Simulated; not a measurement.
# 2H-LaI2 monolayer in a perpendicular field, part 2 of 3

Aim: how the 2H-LaI2 monolayer screens a field along its normal, and what the field does to its bands. A positive field points along +c.

Plane-wave DFT, PBE-D3(BJ), built-in PAW (set soft_1); PAW set soft_1.

So far. Step 2 (Relaxation): The lattice constant a goes from 4.442 to 4.247 Å.

## (3) Single point, field 0

A sawtooth potential applies the field, turning back in the middle of the vacuum. With the dipole correction the typed value is the field outside the slab. The induced dipole is small, so the SCF threshold is tight.

The cell differs from the one that the last finished run ended in (c 39.793 → 22.253 Å).

input.yaml reads:

```yaml
crystal:
  lattice:
    - [4.2468165938, 0.0, 0.0]
    - [-2.1234082969, 3.6778510554, 0.0]
    - [0.0, 0.0, 22.2530678535]
  atoms:
    - { symbol: I, position: [0.3333333333, 0.6666666667, 0.4044386176], spin: 0.01 }
    - { symbol: La, position: [0.0, 0.0, 0.5], spin: 0.38 }
    - { symbol: I, position: [0.3333333333, 0.6666666667, 0.5955613824], spin: 0.01 }
magnetization:
  spin_polarized: true
kpoints:
  mp_grid: { grid: [12, 12, 1] }
  band_path:
    path: [[0, 0, 0], [0.5, 0, 0], [0.33333333, 0.33333333, 0], [0, 0, 0]]
    npoints: 16
hamiltonian:
  xc: pbe
  dispersion: d3bj
  pseudopotentials: { kind: paw, paw: { folder: soft_1 } }
scf:
  occupations: { method: fermi_dirac, width: 0.02585 }
  convergence: { dr2_threshold: 1.0e-10 }
efield:
  axis: 3
  dipole_correction: true
  ramp_position: 0.97
  ramp_width: 0.06
  amplitude: 0
output:
  dos: { projected: true, e_range: [-6, 5] }
  write_potential: true
  write_density: true
  volumetric_format: npy
  elf: true
```

Started as:

```bash
$ dft run input.yaml --threads 4 --pin off --max-ram 6144MiB --backend cpu --events-out ev --progress --plain --runs-dir out
```

Numbers of over 12 decimals in the logs are rounded to 6 here.

What it wrote:

```text
La: projections on atomic orbitals take those of the free atom [Kr 4d10] 4f0 5s2 5p6 5d1 6s2, of charge +0.00 (hamiltonian.pseudopotentials.projection_atoms); the dataset's partial waves leave at most 1.9e-5 of an orbital's norm unspanned inside its sphere
[...]
Crystal: 3 atoms, lattice volume = 347.574 Å³
Basis set: ecut = 420 eV, 6765 PW (Γ)
Bands: 28, of which v1, the nominal top of the filled ones, is band 23 counted from 1 (22 counted from 0)
Symmetry: 6 space group operations
k-points: 19 of 144 (time reversal used)
[...]
Starting moments: Σ|m| = 0.4 μB on 3 of 3 sites
[...]
SCF iter   1: F=—  HF=-21281.277799 eV  |F-HF|=—  |Δ(HF+E_count)|=         —  Δρ=5.48e-3 (↑5.48e-3 ↓4.65e-3)  dr2=1.42e0  dr2_m=1.39e-2  M=0.317 μB ∫|m|=0.325 μB  β_m=1.00  ethr=3.10e-3  p=0.000 e·Å  D=7.92e-14 V/Å  ΔV_dip=-0.00 eV  dr2_dipole=3.70e-9  V_vac-E_F(+/−)=5.18/5.18 eV  ⟨swp⟩=7.9  Hψ=4928  notcnv=0
[...]
efield: sawtooth ramp at fractional position 0.9700 (set: `efield.ramp_position`, or a place that a band, a saddle search or an elastic batch's reference lends), width 0.0600; the density the first Hamiltonian is built on has a dipole p = 0.000 e·Å; the dipole correction subtracts the counter field D = 7.92e-14 V/Å, which shifts the + side's vacuum level by -0.00 eV against the − side's; the planar-averaged density in the ramp window peaks in size at 4.7e-6 e/Å³
[...]
SCF iter   2: F=—  HF=-21281.212574 eV  |F-HF|=—  |Δ(HF+E_count)|=   6.52e-2  Δρ=3.69e-3 (↑3.69e-3 ↓3.02e-3)  dr2=5.40e-1  dr2_m=7.86e-3  M=0.666 μB ∫|m|=0.669 μB  β_m=0.48  ethr=3.10e-3  p=-0.000 e·Å  D=-6.89e-6 V/Å  ΔV_dip=0.00 eV  dr2_dipole=3.75e-9  V_vac-E_F(+/−)=4.67/4.67 eV  ⟨swp⟩=2.1  Hψ=1542  notcnv=0  defer=29
density mixer auto → msr1: a metal under ldos (density of states about μ 0.92 of a free-electron gas's, 54 screened modes)
SCF iter   3: F=—  HF=-21281.331280 eV  |F-HF|=—  |Δ(HF+E_count)|=   1.19e-1  Δρ=2.56e-3 (↑2.56e-3 ↓2.10e-3)  dr2=2.95e-2  dr2_m=1.34e-2  M=0.998 μB ∫|m|=1.009 μB  β_m=0.67  ethr=1.20e-3  p=0.000 e·Å  D=2.37e-5 V/Å  ΔV_dip=-0.00 eV  dr2_dipole=2.90e-9  V_vac-E_F(+/−)=3.93/3.93 eV  ⟨swp⟩=3.1  Hψ=1597  notcnv=0  defer=29
[...]
SCF iter  13: F=-21281.365402 eV  HF=-21281.365402 eV  |F-HF|=1.46e-11  |Δ(HF+E_count)|=  2.91e-11  Δρ=1.63e-8 (↑1.63e-8 ↓1.30e-8)  dr2=1.27e-12  dr2_m=3.92e-13  M=1.000 μB ∫|m|=1.033 μB  ethr=1.00e-12  p=0.000 e·Å  D=9.85e-8 V/Å  ΔV_dip=-0.00 eV  dr2_dipole=1.67e-13  V_vac-E_F(+/−)=3.76/3.76 eV  ⟨swp⟩=7.4  Hψ=4238  notcnv=0
SCF 1 converged in 13 iterations: F = -21281.365402 eV  dr2 = 1.27e-12
[...]
the search or the solves at the SCF's close seem to have found levels that the self-consistency loop had missed (the run counts 1). By its estimate they hold under 1e-12 electrons; where the run keeps them, the occupations were computed again with them
[...]
NSCF: frozen V_eff on 49 k-points
efield: sawtooth ramp at fractional position 0.9700 (kept from the solve that this one continues, or follows in the run), width 0.0600; the density the first Hamiltonian is built on has a dipole p = 0.000 e·Å; the dipole correction subtracts the counter field D = 9.85e-8 V/Å, which shifts the + side's vacuum level by -0.00 eV against the − side's; the planar-averaged density in the ramp window peaks in size at 4.6e-6 e/Å³
SCF converged after 13 iterations
Magnetization: 0.9999 μB (23.0000 up, 22.0000 down)
Absolute magnetization: 1.0334 μB (∫|ρ↑−ρ↓|, with the PAW one-centre terms)
[...]
Per-site moments (μB) at R_I (Å): [(0.010955, 1.338813), (0.380371, 1.338813), (0.010955, 1.338813)]
Free energy (F): -21281.365402 eV
[...]
Internal energy: -21281.365387 eV  (E = F + TS)
E sigma→0 (E₀):  -21281.365394 eV
Entropy (-TS):   -0.000014 eV (-0.005 meV/atom)
Fermi energy:    0.525129 eV
Dipole field:    D = -0.000000 V/Å  (p = -0.000001 e·Å, saw-weighted, corrected)
Work function:   Φ+ = 3.7566 eV   Φ− = 3.7566 eV
Levels:          The Fermi level and band energies are counted from a zero that moves with the ramp; work functions are not
[...]
--- Band table (eV; the first three rows and the last of 38) ---
  k-point 0 ↑: bands = [... 19 lower, -2.6535, -2.5160, -2.5160, 0.2299, 1.0160, 1.4132, 1.4132, 1.5643, ... 1 higher]
  k-point 1 ↑: bands = [... 19 lower, -2.6481, -2.5732, -2.5715, 0.2075, 1.0918, 1.3889, 1.3891, 1.5407, ... 1 higher]
  k-point 2 ↑: bands = [... 19 lower, -2.7186, -2.7140, -2.6385, 0.0978, 1.1586, 1.3536, 1.4323, 1.4931, ... 1 higher]
  k-point 18 ↓: bands = [... 19 lower, -3.5585, -3.2949, -3.1839, 1.3384, 1.4529, 1.5126, 1.5680, 1.6866, ... 1 higher]
```

Elapsed: 24 s, on 4 threads of Arm Neoverse V1, shared host; peak memory 0.86 GiB; 93 s of CPU time.

Numbers from this step:

```
total moment                      : 0.9999 μB
site moments                      : 0.01096, 0.3804, 0.01096 μB
dipole along the normal           : -6.11e-7 e·Å
gap along the path                : 0.3589 eV
ionisation energy, upper face     : 3.914 eV
electron affinity, upper face     : 3.555 eV
gap, the smaller of path and mesh : 0.3589 eV
```

Running mean over a fixed 2.5 Å (it still follows the layers) of the planar mean; the ramp of the sawtooth is left out. Table of electron's electrostatic potential energy less the Fermi level by z:

```
z (Å)  electron's electrostatic potential energy less the Fermi level (eV)
 2.97                                                                 3.76
 3.41                                                                 3.76
 3.86                                                                 3.76
 4.30                                                                 3.76
 4.75                                                                 3.76
 5.19                                                                 3.75
 5.64                                                                 3.74
 6.08                                                                 3.71
 6.53                                                                 3.58
 6.97                                                                 3.05
 7.42                                                                 1.64
 7.86                                                              -0.0331
 8.31                                                                -1.75
 8.75                                                                -3.05
 9.20                                                                -4.20
 9.64                                                                -5.44
10.09                                                                -6.12
10.53                                                                -6.46
10.98                                                                -6.13
11.27                                                                -6.13
11.72                                                                -6.46
12.16                                                                -6.12
12.61                                                                -5.44
13.06                                                                -4.20
13.50                                                                -3.05
13.95                                                                -1.75
14.39                                                              -0.0331
14.84                                                                 1.64
15.28                                                                 3.05
15.73                                                                 3.58
16.17                                                                 3.71
16.62                                                                 3.74
17.06                                                                 3.75
17.51                                                                 3.76
17.95                                                                 3.76
18.40                                                                 3.76
18.84                                                                 3.76
19.29                                                                 3.76
```

The density of states has structure finer than the step of the table below, so its rows give means over 0.2 eV, whole bins alone (the curve runs from -6 to 0.78 eV). Peaks (eV: height): total -4.73: 9.56, -4.65: 10.1, -4.26: 11.3, -4.13: 8.08, -3.90: 8.49, -3.55: 9.97, -3.19: 11.2; up -4.73: 5.68, -4.32: 5.46, -4.21: 6.71, -3.96: 4.47, -3.60: 5.85, -3.19: 6.41, 0.73: 6.84; down -4.65: 7.66, -4.26: 5.69, -4.13: 7.13, -3.90: 5.06, -3.55: 6.14, -3.16: 5.10, 0.51: 4.45.

The density of states by energy, zero at the Fermi level of the run, which the smearing sets inside the gap; means over each step; values in states/eV a cell:

```
energy (eV)   total       up   down
       -5.4       0        0      0
       -5.2   0.366    0.366      0
       -5.0    2.33     1.56  0.777
       -4.8    6.00     3.68   2.32
       -4.6    6.37     1.99   4.37
       -4.4    3.70     2.48   1.22
       -4.2    7.95     3.36   4.59
       -4.0    3.91     2.27   1.64
       -3.8    6.28     2.96   3.32
       -3.6    7.79     3.83   3.95
       -3.4    6.44     3.20   3.25
       -3.2    8.22     4.06   4.16
       -3.0    1.29    0.264   1.02
       -2.8       0        0      0
       -2.6       0        0      0
       -2.4       0        0      0
       -2.2       0        0      0
       -2.0       0        0      0
       -1.8       0        0      0
       -1.6       0        0      0
       -1.4       0        0      0
       -1.2       0        0      0
       -1.0       0        0      0
       -0.8  0.0924   0.0924      0
       -0.6    3.05     3.05      0
       -0.4    1.46     1.46      0
       -0.2   0.269    0.269      0
        0.0       0        0      0
        0.2    1.06        0   1.06
        0.4    2.86  0.00694   2.86
        0.6    2.71     1.77  0.933
```

Projected DOS per atom over height of the atomic layer and energy from the Fermi level. Layers: I La I from below.

Ten even steps from '0' (0.00 states/eV) to '9' (3.23 states/eV), each cell a mean:
```
090
050
000
020
050
000
000
000
000
000
000
000
616
919
828
626
737
737
323
000
000
000
```
Columns: height of the atomic layer (Å) from 9 to 13.3; rows upwards: energy from the Fermi level (eV) from -5.96 to 0.7.

Projected DOS per atom, spin up over height of the atomic layer and energy from the Fermi level. Layers: I La I from below.

Ten even steps from '0' (0.00 states/eV) to '9' (2.02 states/eV), each cell a mean:
```
090
000
000
040
090
000
000
000
000
000
000
000
414
717
727
414
626
525
323
000
000
000
```
Columns: height of the atomic layer (Å) from 9 to 13.3; rows upwards: energy from the Fermi level (eV) from -5.96 to 0.7.

Projected DOS per atom, spin down over height of the atomic layer and energy from the Fermi level. Layers: I La I from below.

Ten even steps from '0' (0.00 states/eV) to '9' (1.74 states/eV), each cell a mean:
```
060
090
000
000
000
000
000
000
000
000
000
000
717
919
828
626
626
848
212
000
000
000
```
Columns: height of the atomic layer (Å) from 9 to 13.3; rows upwards: energy from the Fermi level (eV) from -5.96 to 0.7.

Deep bands are left out, so band numbers here count from the lowest band kept and differ from the log's. Electronic bands along the path, in eV, zero at the Fermi level of the run, which the smearing sets inside the gap; # counts the bands kept:

```
  point  up #7  up #8  up #9  up #10  down #7  down #8  down #9  down #10
      Γ  -0.30   0.49   0.89    0.89     0.50     0.83     1.10      1.10
halfway  -0.59   0.68   0.82    0.91     0.35     0.90     1.04      1.04
      M  -0.69   0.77   0.81    0.86     0.20     0.92     1.03      1.04
halfway  -0.46   0.77   0.84    0.87     0.47     0.99     1.01      1.02
      K  -0.16   0.66   0.84    0.95     0.81     0.93     0.99      1.04
halfway  -0.59   0.68   0.82    0.91     0.39     0.89     1.02      1.04
      Γ  -0.30   0.49   0.89    0.89     0.50     0.83     1.10      1.10
```

Spin density in the ca plane at fractional y = 0.667, with atoms of I within 0.2 Å of it.

Values in units of 1e-2 e/Å³, 6 rows by 16 columns, each cell a mean:
```
 0.0  0.0  0.0  0.0  0.0  0.0  0.0  0.2  2.0  4.9  0.7  0.1  0.0  0.0  0.0  0.0
 0.0  0.0  0.0  0.0  0.0  0.0  0.0  0.2  1.8  4.3  0.7  0.1  0.0  0.0  0.0  0.0
 0.0  0.0  0.0  0.0  0.0  0.1  0.1  0.0  0.8  1.6  0.3  0.0  0.1  0.0  0.0  0.0
 0.0  0.0  0.0  0.0  0.0  0.2  0.3 -0.1 -0.1  0.2 -0.2  0.0  0.3  0.1  0.0  0.0
 0.0  0.0  0.0  0.0  0.0  0.1  0.2 -0.1  0.1  0.4 -0.1  0.0  0.3  0.1  0.0  0.0
 0.0  0.0  0.0  0.0  0.0  0.0  0.0  0.1  1.1  2.3  0.5  0.0  0.1  0.0  0.0  0.0
```
Columns run along c (16.0 Å, from fractional 0.09 to 0.81 of the cell), rows up along a (4.2 Å). Atoms in or near the plane, at fractional coordinates: I at (0.40, 0.33), I at (0.60, 0.33).

Electrostatic potential energy in the ca plane at fractional y = 0.667, with atoms of I within 0.2 Å of it. With pseudopotentials it is smooth inside the atoms' cores, unlike the true potential.

Ten even steps from '0' (-36 eV) to '9' (4 eV), each cell a mean:
```
99999999999999999999998877788999999999999999
99999999999999999999998776778999999999999999
99999999999999999999998877788999999999999999
99999999999999999998888888888988999999999999
99999999999999999864578888888754589999999999
99999999999999998400017899997200038999999999
99999999999999997027405899985037306999999999
99999999999999997037504899985048406999999999
99999999999999998301017899987201027999999999
99999999999999999742368888888742479999999999
99999999999999999988888888888888899999999999
```
Columns run along c (16.0 Å, from fractional 0.09 to 0.81 of the cell; values clipped at the 3rd and 97th percentile), rows up along a (4.2 Å). Atoms in or near the plane, at fractional coordinates: I at (0.40, 0.33), I at (0.60, 0.33).

ELF of down spins in the ca plane at fractional y = 0.667, with atoms of I within 0.2 Å of it. It is the smooth field of the valence electrons, not physical close to the nuclei.

Values, 6 rows by 16 columns, each cell a mean:
```
0.00 0.00 0.00 0.00 0.00 0.04 0.17 0.21 0.18 0.44 0.12 0.23 0.11 0.01 0.00 0.00
0.00 0.00 0.00 0.00 0.01 0.11 0.35 0.38 0.17 0.32 0.20 0.42 0.25 0.04 0.00 0.00
0.00 0.00 0.00 0.00 0.08 0.51 0.72 0.66 0.41 0.11 0.62 0.65 0.72 0.30 0.02 0.00
0.00 0.00 0.00 0.01 0.15 0.67 0.50 0.35 0.60 0.27 0.57 0.31 0.70 0.46 0.05 0.00
0.00 0.00 0.00 0.01 0.14 0.65 0.56 0.40 0.58 0.24 0.61 0.36 0.72 0.44 0.05 0.00
0.00 0.00 0.00 0.00 0.05 0.41 0.72 0.70 0.32 0.11 0.55 0.71 0.66 0.22 0.02 0.00
```
Columns run along c (16.0 Å, from fractional 0.09 to 0.81 of the cell), rows up along a (4.2 Å). Atoms in or near the plane, at fractional coordinates: I at (0.40, 0.33), I at (0.60, 0.33).

The gap is 0.36 eV, with the valence edge 3.91 eV and the conduction edge 3.56 eV under the upper vacuum level. Spin-orbit coupling, left out in this run, matters for the bands of elements this heavy.

## (4) Atoms held, field 0.1 V/Å

Changes to input.yaml since step 3:

```diff
@@ -26,7 +26,6 @@
   dipole_correction: true
-  ramp_position: 0.97
-  ramp_width: 0.06
-  amplitude: 0
+  ramp_position: 0.9591
+  ramp_width: 0.0818
+  amplitude: 0.1
 output:
-  dos: { projected: true, e_range: [-6, 5] }
   write_potential: true
@@ -34,2 +33 @@
   volumetric_format: npy
-  elf: true
```

What it wrote:

```text
[...]
Crystal: 3 atoms, lattice volume = 347.574 Å³
Basis set: ecut = 420 eV, 6765 PW (Γ)
Bands: 28, of which v1, the nominal top of the filled ones, is band 23 counted from 1 (22 counted from 0)
Symmetry: 6 space group operations
k-points: 19 of 144 (time reversal used)
[...]
Starting moments: Σ|m| = 0.4 μB on 3 of 3 sites
[...]
k-point 1 ↑: bands = [... 19 lower, -2.6543, -2.5722, -2.5662, 0.2069, 1.0912, 1.3885, 1.3886, 1.5403, ... 1 higher]
  k-point 2 ↑: bands = [... 19 lower, -2.7205, -2.7185, -2.6330, 0.0973, 1.1579, 1.3531, 1.4318, 1.4927, ... 1 higher]
  k-point 18 ↓: bands = [... 19 lower, -3.5611, -3.2945, -3.1824, 1.3379, 1.4525, 1.5121, 1.5676, 1.6862, ... 1 higher]
[key lines of the parts left out:]
SCF converged after 13 iterations
Magnetization: 0.9999 μB (23.0000 up, 22.0000 down)
Free energy (F): -21281.368044 eV
Fermi energy:    0.524613 eV
Dipole field:    D = 0.027513 V/Å  (p = 0.052847 e·Å, saw-weighted, corrected)
```

Elapsed: 23 s, on 4 threads; peak memory 0.85 GiB.

The dipole is 0.0528 e·Å, and the gap 0.359 eV.

(Continued in part 3 of 3.)

[Logs are printed without paths, hosts, clocks, repeated set-up lines and the standing remarks that a program may print on its own settings, such as how far it seeks lower states.]

[Hosts, paths, dates, database ids (printed as entryN), source tags and the programs' standing remarks are cut or masked in the printed files.]

[Maps of the electrostatic potential energy from the program leave out the sawtooth potential of an applied field or a dipole correction, so their vacuum need not be flat; planar profiles and work functions include it.]
